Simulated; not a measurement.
# 2H-TaOSe bilayer (2H stacking) in a perpendicular field, part 3 of 4

Aim: how the 2H-TaOSe bilayer (2H stacking) screens a field along its normal, and what the field does to its bands. A positive field points along +c.

Plane-wave DFT, PBE-D3(BJ), built-in PAW.

So far. Step 6 (Atoms held, field 0.5 V/Å): The dipole is 0.227 e·Å, 0.249 e·Å from its value without field. Step 7 (Single point, field -0.3 V/Å): The dipole is -0.171 e·Å, -0.149 e·Å from its value without field.

## Step 8: Response, atoms held

This step: plane-wave DFT, PBE-D3(BJ), built-in PAW; response to a field along the normal, atoms held.

The dipoles give the slope, and the difference of two potentials shows where the field is screened.

This step gave:

* equivalent conductor thickness p/(ε₀AE): 10.20 Å
* distance between the outer atoms: 8.529 Å

The dipole of the cell by applied field:

```csv
applied field (V/Å),dipole of the cell (e·Å)
-0.300,-0.171
-0.100,-0.0715
0.000,-0.0218
0.100,0.0280
0.500,0.227
```

The total moment stays at 1.29 μB for applied field from -0.3 to 0.5 V/Å.

Local field over the applied field, running mean. From the potentials at -0.1 and 0.1 V/Å; running mean over 2.5 Å. The local field over applied field by z:

```csv
z (Å),local field over applied field
4.5,0.999
5.0,0.996
5.5,0.988
6.0,0.965
6.5,0.908
7.0,0.793
7.5,0.633
8.0,0.456
8.5,0.280
9.0,0.145
9.5,0.0780
10.0,0.0390
10.5,0.0217
11.0,0.0206
11.5,0.0111
12.0,-0.00939
12.5,-0.0111
13.0,-0.0126
13.5,-0.0154
14.0,-0.0167
14.5,-0.0198
15.0,-0.0177
15.5,-0.00242
16.0,0.0217
16.5,0.0695
17.0,0.164
17.5,0.310
18.0,0.479
18.5,0.652
19.0,0.806
19.5,0.918
20.0,0.972
20.5,0.992
21.0,0.998
21.5,0.999
22.0,1.000
```

Electrons, planar mean, per unit field. Induced electron density against z:

```csv
z (Å),induced electron density (e/Å³ per V/Å)
4.5,4.3e-6
5.0,1.5e-5
5.5,5.1e-5
6.0,1.6e-4
6.5,4.6e-4
7.0,0.00122
7.5,0.00267
8.0,0.00354
8.5,0.00157
9.0,0.00100
9.5,5.1e-4
10.0,-0.00114
10.5,2.9e-4
11.0,0.00109
11.5,-5.9e-4
12.0,2.4e-4
12.5,5.0e-5
13.0,5.2e-6
13.5,1.4e-5
14.0,2.3e-5
14.5,-6.6e-5
15.0,1.9e-4
15.5,-2.2e-5
16.0,-4.3e-4
16.5,-0.00108
17.0,-2.0e-4
17.5,-0.00184
18.0,-0.00337
18.5,-0.00279
19.0,-0.00114
19.5,-3.8e-4
20.0,-1.1e-4
20.5,-3.1e-5
21.0,-8.4e-6
21.5,-2.2e-6
22.0,-5.6e-7
```

By hand: between -0.1 and 0.1 V/Å the dipole changes by 0.09942 e·Å, a slope of 0.4971 e·Å²/V. A perfect conductor of thickness t has p = ε₀AEt, so t = 180.95 × 0.4971 / 8.822 = 10.20 Å (e/ε₀ = 180.95 V·Å, A in Å²).

The induced dipole is that of a conductor 10.20 Å thick.

## Step 9: Field on, atoms free, field 0.1 V/Å

This step: plane-wave DFT, PBE-D3(BJ), built-in PAW.

Now the atoms may follow the field. A weak field makes forces of meV/Å to tens of meV/Å, so the force tolerance is set well below the usual one.

input.yaml reads:

```yaml
crystal:
  lattice:
    - [3.1916486702, 0.0, 0.0]
    - [-1.5958243351, 2.7640488284, 0.0]
    - [0.0, 0.0, 26.5293797719]
  atoms:
    - { symbol: Se, position: [0.3333333333, 0.6666666667, 0.3392465288], spin: 0.02 }
    - { symbol: Ta, position: [0.0, 0.0, 0.4075337548], spin: 0.19 }
    - { symbol: O, position: [0.3333333333, 0.6666666667, 0.4463498302], spin: 0.07 }
    - { symbol: Se, position: [0.0, 0.0, 0.5536029357], spin: 0.02 }
    - { symbol: Ta, position: [0.3333333333, 0.6666666667, 0.6218384656], spin: 0.19 }
    - { symbol: O, position: [0.0, 0.0, 0.6607534712], spin: 0.07 }
magnetization:
  spin_polarized: true
kpoints:
  mp_grid: { grid: [12, 12, 1] }
hamiltonian:
  xc: pbe
  dispersion: d3bj
scf:
  occupations: { method: fermi_dirac, width: 0.02585 }
  convergence: { dr2_threshold: 1.0e-10 }
efield:
  axis: 3
  dipole_correction: true
  ramp_position: 0.97
  ramp_width: 0.06
  amplitude: 0.1
relax:
  f_tol: 0.001
  max_steps: 60
output:
  write_potential: true
  write_density: true
  volumetric_format: npy
```

Command:

```sh
$ dft run input.yaml --threads 4 --pin off --max-ram 6144MiB --backend cpu --events-out ev --progress --plain --runs-dir out
```

Numbers of over 12 decimals in the logs are rounded to 6 here.

Output:

```text
[...]
Crystal: 6 atoms, lattice volume = 234.039 Å³
Basis set: ecut = 420 eV, 4625 PW (Γ), exchange–correlation on 48×48×360 points (8 copies of the dense FFT grid, shifted against one another)
Bands: 43, of which v1, the nominal top of the filled ones, is band 35 counted from 1 (34 counted from 0)
Symmetry: 6 space group operations
k-points: 19 of 144 (time reversal used)
[...]
Starting moments: Σ|m| = 0.56 μB on 6 of 6 sites
[...]
SCF iter   1: F=—  HF=-31936.294362 eV  |F-HF|=—  |Δ(HF+E_count)|=         —  Δρ=2.19e-2 (↑2.17e-2 ↓2.19e-2)  dr2=5.45e0  dr2_m=4.61e-3  M=0.587 μB ∫|m|=0.589 μB  β_m=1.00  ethr=3.10e-3  p=0.052 e·Å  D=4.01e-2 V/Å  ΔV_dip=-1.06 eV  dr2_dipole=7.84e-2  V_vac-E_F(+/−)=6.44/5.08 eV  ⟨swp⟩=9.2  Hψ=7180  notcnv=0
[...]
SCF iter  23: F=-31943.017579 eV  HF=-31943.017579 eV  |F-HF|=9.46e-11  |Δ(HF+E_count)|=  4.07e-10  Δρ=2.76e-8 (↑2.76e-8 ↓2.27e-8)  dr2=2.42e-11  dr2_m=2.28e-13  M=1.303 μB ∫|m|=1.318 μB  ethr=1.00e-12  p=0.028 e·Å  D=2.16e-2 V/Å  ΔV_dip=-0.57 eV  dr2_dipole=6.60e-12  V_vac-E_F(+/−)=6.12/4.26 eV  ⟨swp⟩=6.0  Hψ=7925  notcnv=0
SCF 1 converged in 23 iterations: F = -31943.017579 eV  dr2 = 2.42e-11
[...]
relax step   1: F+E_penalty+E_count = -31943.01757867 eV  Δ(F+E_penalty+E_count) = +0.000e0 eV  max|allowed force component| = 2.714e-2 eV/Å  Δτ_max = 0.0000 Å  (23 SCF iters, accepted)
[...]
SCF iter   1: F=—  HF=-31943.017768 eV  |F-HF|=—  |Δ(HF+E_count)|=         —  Δρ=3.35e-4 (↑3.14e-4 ↓3.35e-4)  dr2=8.93e-4  dr2_m=1.13e-5  M=1.304 μB ∫|m|=1.319 μB  β_m=1.00  ethr=1.30e-6  p=0.028 e·Å  D=2.16e-2 V/Å  ΔV_dip=-0.57 eV  dr2_dipole=6.96e-5  V_vac-E_F(+/−)=6.12/4.26 eV  ⟨swp⟩=2.3  Hψ=4906  notcnv=0  defer=68
[...]
spin=Collinear: Resta preconditioning applied to the charge; magnetization (m = ρ↑ − ρ↓) channel mixes plain (no charge-response kernel on spin).
SCF iter   2: F=—  HF=-31943.017614 eV  |F-HF|=—  |Δ(HF+E_count)|=   1.54e-4  Δρ=2.45e-4 (↑2.27e-4 ↓2.45e-4)  dr2=1.24e-3  dr2_m=4.11e-6  M=1.304 μB ∫|m|=1.320 μB  β_m=1.00  ethr=1.28e-6  p=0.029 e·Å  D=2.26e-2 V/Å  ΔV_dip=-0.60 eV  dr2_dipole=4.08e-4  V_vac-E_F(+/−)=6.09/4.27 eV  ⟨swp⟩=2.1  Hψ=1800  notcnv=0  defer=69  κ⁻¹=1.0e0(r=1)
[...]
SCF iter  16: F=-31943.017581 eV  HF=-31943.017581 eV  |F-HF|=7.28e-12  |Δ(HF+E_count)|=  1.46e-11  Δρ=1.29e-8 (↑1.03e-8 ↓1.29e-8)  dr2=1.83e-12  dr2_m=4.68e-14  M=1.304 μB ∫|m|=1.319 μB  ethr=1.00e-12  p=0.028 e·Å  D=2.20e-2 V/Å  ΔV_dip=-0.58 eV  dr2_dipole=2.15e-13  V_vac-E_F(+/−)=6.10/4.26 eV  ⟨swp⟩=5.8  Hψ=7570  notcnv=0
SCF 2 converged in 16 iterations: F = -31943.017581 eV  dr2 = 1.83e-12
relax step   2: F+E_penalty+E_count = -31943.01758139 eV  Δ(F+E_penalty+E_count) = -2.721e-6 eV  max|allowed force component| = 1.296e-2 eV/Å  Δτ_max = 0.0085 Å  (16 SCF iters, accepted)
SCF iter   1: F=—  HF=-31943.017748 eV  |F-HF|=—  |Δ(HF+E_count)|=         —  Δρ=2.31e-4 (↑2.11e-4 ↓2.31e-4)  dr2=2.72e-4  dr2_m=6.25e-6  M=1.304 μB ∫|m|=1.319 μB  β_m=1.00  ethr=6.09e-6  p=0.028 e·Å  D=2.20e-2 V/Å  ΔV_dip=-0.58 eV  dr2_dipole=9.11e-7  V_vac-E_F(+/−)=6.10/4.26 eV  ⟨swp⟩=2.6  Hψ=3171  notcnv=0  defer=67
[...]
SCF iter  14: F=-31943.017618 eV  HF=-31943.017618 eV  |F-HF|=5.46e-11  |Δ(HF+E_count)|=  9.09e-11  Δρ=4.89e-8 (↑4.39e-8 ↓4.89e-8)  dr2=7.68e-11  dr2_m=2.09e-13  M=1.303 μB ∫|m|=1.319 μB  ethr=1.00e-12  p=0.028 e·Å  D=2.19e-2 V/Å  ΔV_dip=-0.58 eV  dr2_dipole=2.70e-11  V_vac-E_F(+/−)=6.11/4.26 eV  ⟨swp⟩=6.2  Hψ=8192  notcnv=0
SCF 3 converged in 14 iterations: F = -31943.017618 eV  dr2 = 7.68e-11
relax step   3: F+E_penalty+E_count = -31943.01761825 eV  Δ(F+E_penalty+E_count) = -3.687e-5 eV  max|allowed force component| = 2.945e-3 eV/Å  Δτ_max = 0.0054 Å  (14 SCF iters, accepted)
[...]
relax step   4: F+E_penalty+E_count = -31943.01761875 eV  Δ(F+E_penalty+E_count) = -4.928e-7 eV  max|allowed force component| = 1.268e-3 eV/Å  Δτ_max = 0.0004 Å  (12 SCF iters, accepted)
[...]
relax step   5: F+E_penalty+E_count = -31943.01761871 eV  Δ(F+E_penalty+E_count) = +3.245e-8 eV  max|allowed force component| = 1.580e-3 eV/Å  Δτ_max = 0.0001 Å  (11 SCF iters, rejected (line search))
SCF iter   1: F=—  HF=-31943.017619 eV  |F-HF|=—  |Δ(HF+E_count)|=         —  Δρ=3.01e-6 (↑2.85e-6 ↓3.01e-6)  dr2=5.31e-8  dr2_m=2.31e-9  M=1.303 μB ∫|m|=1.319 μB  β_m=1.00  ethr=2.19e-9  p=0.028 e·Å  D=2.19e-2 V/Å  ΔV_dip=-0.58 eV  dr2_dipole=6.04e-9  V_vac-E_F(+/−)=6.11/4.26 eV  ⟨swp⟩=3.4  Hψ=4447  notcnv=0  defer=65
[...]
SCF iter  10: F=-31943.017619 eV  HF=-31943.017619 eV  |F-HF|=8.73e-11  |Δ(HF+E_count)|=  1.46e-11  Δρ=1.73e-8 (↑1.23e-8 ↓1.73e-8)  dr2=1.62e-12  dr2_m=2.23e-13  M=1.303 μB ∫|m|=1.319 μB  ethr=1.00e-12  p=0.028 e·Å  D=2.19e-2 V/Å  ΔV_dip=-0.58 eV  dr2_dipole=1.94e-13  V_vac-E_F(+/−)=6.11/4.26 eV  ⟨swp⟩=5.9  Hψ=7675  notcnv=0
SCF 6 converged in 10 iterations: F = -31943.017619 eV  dr2 = 1.62e-12
relax step   6: F+E_penalty+E_count = -31943.01761881 eV  Δ(F+E_penalty+E_count) = -6.483e-8 eV  max|allowed force component| = 2.384e-4 eV/Å  Δτ_max = 0.0001 Å  (10 SCF iters, accepted)
[...]
the band table was solved once a step of the walk had ended and its energy, with any forces and stress, was formed, with the checks that follow a solve (9036 applications of the Hamiltonian). They found nothing against the state; the energy, forces and stress were not computed again (output.eigenvalues in the input reference)
[...]
an SCF from ferrimagnetic starting moments (0.02, -0.36, 0.07, 0.02, 0.36, 0.07 Bohr magnetons, atom by atom) was not made, so that it is not known whether that order lies lower: the deck asks for what bars it, or types moments that do (magnetization.spin_polarized, in the input reference, names some of the keys), or the run goes by scf.lower_state_search: light, the default, which as a rule tries one only behind a c [...]
SCF converged after 10 iterations
Stability not checked: this state was not tested for a lower state beside it, because the mixer in use, unlike msr1, does not test its closes by its own steps (another_mixer; see scf.mixing.algorithm and scf.lower_state_search)
Magnetization: 1.3034 μB (35.6517 up, 34.3483 down)
Absolute magnetization: 1.3184 μB (∫|ρ↑−ρ↓|, with the PAW one-centre terms)
[...]
Per-site moments (μB) at R_I (Å): [(0.016966, 1.065755), (0.195977, 0.871094), (0.072455, 0.871094), (0.018873, 1.065672), (0.199364, 0.871008), (0.075308, 0.871008)]
Free energy (F): -31943.017619 eV
[...]
Internal energy: -31943.009495 eV  (E = F + TS)
E sigma→0 (E₀):  -31943.013557 eV
Entropy (-TS):   -0.008124 eV (-1.354 meV/atom)
Fermi energy:    2.209056 eV
Dipole field:    D = 0.021947 V/Å  (p = 0.028386 e·Å, saw-weighted, corrected)
Work function:   not extracted (applied field tilts the vacuum); planar V_es + V_field profile in the machine report
[...]
--- Forces (eV/Å), atoms counted from 1 ---
  atom   1  Se     0.00000000    -0.00000000    -0.00009493
  atom   2  Ta     0.00000000    -0.00000000    -0.00015603
  atom   3  O      0.00000000    -0.00000000     0.00023852
  atom   4  Se     0.00000000     0.00000000     0.00007410
  atom   5  Ta     0.00000000     0.00000000    -0.00010445
  atom   6  O      0.00000000     0.00000000     0.00004343
  max |Σ_I F_I| component: 6.41e-7 eV/Å
--- Band table (eV; the first three rows and the last of 38) ---
  k-point 0 ↑: bands = [... 31 lower, 1.3805, 1.4176, 1.4176, 2.9375, 3.2985, 5.2732, 5.6075, 5.6075, ... 4 higher]
  k-point 1 ↑: bands = [... 31 lower, 1.0120, 1.2814, 1.3189, 2.9459, 3.1165, 5.0783, 5.2848, 5.3130, ... 4 higher]
  k-point 2 ↑: bands = [... 31 lower, 0.1721, 1.0769, 1.1111, 2.5319, 2.6103, 4.7996, 4.8759, 5.3108, ... 4 higher]
  k-point 18 ↓: bands = [... 31 lower, -1.6029, -0.0192, 0.0171, 2.3801, 2.3933, 4.6082, 4.6538, 5.8714, ... 4 higher]
--- Relaxed structure (6 steps of the walk, 5 accepted, 0 SCFs on fresh bases) ---
  F+E_penalty+E_count = -31943.01761881 eV   max|allowed force component| = 2.384e-4 eV/Å
  atoms:
    - { symbol: Se, position: [0.333333, 0.666667, 0.339312] }
    - { symbol: Ta, position: [0, -2.775557561562893e-17, 0.407576] }
    - { symbol: O, position: [0.333333, 0.666667, 0.446456] }
    - { symbol: Se, position: [0, -2.775557561562889e-17, 0.553537] }
    - { symbol: Ta, position: [0.333333, 0.666667, 0.621790] }
    - { symbol: O, position: [-1.0611191706609014e-19, -2.775557561562889e-17, 0.660654] }
```

The job ended after 38 s (4 threads of Intel Xeon Platinum 8559C (Emerald Rapids), shared host; peak memory 0.81 GiB; 2.4 min of CPU time).

Hardly anything moved in the relaxation; the energy changed by under 0.2 meV an atom.

Numbers from this step:

| Quantity | Value |
| --- | --- |
| energy at zero smearing | -31943.0136 eV |
| total moment | 1.303 μB |
| site moments | 0.01697, 0.1960, 0.07245, 0.01887, 0.1994, 0.07531 μB |
| dipole along the normal | 0.02839 e·Å |

The relaxation took 6 steps and lowered the energy by 4.0e-5 eV; the largest force on the free atoms ends at 2.4e-4 eV/Å.

The dipole is 0.0284 e·Å, 0.0501 e·Å from its value without field.

## Step 10: Relaxing in the field, field -0.1 V/Å

The opposite sign, again from the field-free geometry; the difference of the two cancels what relaxes without a field.

input.yaml, as its differences from that of step 9:

```diff
@@ -27,3 +27,3 @@
   ramp_width: 0.06
-  amplitude: 0.1
+  amplitude: -0.1
 relax:
```

Output:

```text
[...]
Crystal: 6 atoms, lattice volume = 234.039 Å³
Basis set: ecut = 420 eV, 4625 PW (Γ), exchange–correlation on 48×48×360 points (8 copies of the dense FFT grid, shifted against one another)
Bands: 43, of which v1, the nominal top of the filled ones, is band 35 counted from 1 (34 counted from 0)
Symmetry: 6 space group operations
[...]
atoms:
    - { symbol: Se, position: [0.333333, 0.666667, 0.339303] }
    - { symbol: Ta, position: [0, -2.775557561562895e-17, 0.407596] }
    - { symbol: O, position: [0.333333, 0.666667, 0.446467] }
    - { symbol: Se, position: [0, -2.7755575615628883e-17, 0.553514] }
    - { symbol: Ta, position: [0.333333, 0.666667, 0.621708] }
    - { symbol: O, position: [0, -2.7755575615628873e-17, 0.660737] }
[key lines of the parts left out:]
SCF converged after 10 iterations
Magnetization: 1.3066 μB (35.6533 up, 34.3467 down)
Free energy (F): -31943.022043 eV
Fermi energy:    2.229281 eV
Dipole field:    D = -0.056135 V/Å  (p = -0.072604 e·Å, saw-weighted, corrected)
```

It took 33 s on 4 threads; peak memory 0.83 GiB.

Hardly anything moved in the relaxation; the energy changed by under 0.2 meV an atom.

Numbers from this step:

| Property | Result |
| --- | --- |
| energy at zero smearing | -31943.0180 eV |
| total moment | 1.307 μB |
| site moments | 0.01711, 0.1992, 0.07372, 0.01889, 0.1980, 0.07367 μB |
| dipole along the normal | -0.07260 e·Å |

The relaxation took 5 steps and lowered the energy by 9.9e-5 eV; the largest force on the free atoms ends at 1.3e-4 eV/Å.

The dipole is -0.0726 e·Å, -0.0509 e·Å from its value without field.

## Step 11: Response, atoms relaxed

This step: plane-wave DFT, PBE-D3(BJ), built-in PAW; response to a field along the normal, atoms relaxed.

The same analysis on the two relaxed runs holds the ionic part too; their mesh is coarser, so small differences from the held value can come from that.

This step gave:

| Quantity | Value |
| --- | --- |
| equivalent conductor thickness p/(ε₀AE) | 10.36 Å |
| distance between the outer atoms | 8.527 Å |

Dipole of the cell against applied field:

```csv
applied field (V/Å),dipole of the cell (e·Å)
-0.1000,-0.0726
0.1000,0.0284
```

Table of total moment by applied field:

```csv
applied field (V/Å),total moment (μB)
-0.1000,1.31
0.1000,1.30
```

Local field over the applied field, running mean. From the potentials at -0.1 and 0.1 V/Å; running mean over 2.5 Å. The local field over applied field by z:

```csv
z (Å),local field over applied field
5,0.996
6,0.965
7,0.799
8,0.451
9,0.118
10,0.0567
11,0.0541
12,-0.00321
13,-0.0262
14,-0.00340
15,0.0242
16,-0.134
17,0.0544
18,0.518
19,0.780
20,0.970
21,0.998
22,1.000
```

Electrons, planar mean, per unit field. Table of induced electron density by z:

```csv
z (Å),induced electron density (e/Å³ per V/Å)
4.5,4.4e-6
5.0,1.5e-5
5.5,5.1e-5
6.0,1.6e-4
6.5,4.6e-4
7.0,0.00120
7.5,0.00256
8.0,0.00311
8.5,-0.00115
9.0,9.8e-4
9.5,0.00385
10.0,0.00171
10.5,0.00302
11.0,3.0e-4
11.5,-0.00222
12.0,-0.00143
12.5,-0.00108
13.0,-3.4e-4
13.5,-7.6e-4
14.0,-0.00276
14.5,-0.0125
15.0,0.0106
15.5,-0.00277
16.0,-0.0149
16.5,6.1e-4
17.0,0.0265
17.5,0.00454
18.0,-0.0149
18.5,-0.00455
19.0,-0.00132
19.5,-3.9e-4
20.0,-1.1e-4
20.5,-3.1e-5
21.0,-8.1e-6
21.5,-1.9e-6
```

The induced dipole is that of a conductor 10.36 Å thick.

[end of part 3 of 4]

[Logs are printed without paths, hosts, clocks, repeated set-up lines and the standing remarks that a program may print on its own settings, such as how far it seeks lower states.]

[Hosts, paths, dates, database ids (printed as entryN), source tags and the programs' standing remarks are cut or masked in the printed files.]

[Maps of the electrostatic potential energy from the program leave out the sawtooth potential of an applied field or a dipole correction, so their vacuum need not be flat; planar profiles and work functions include it.]
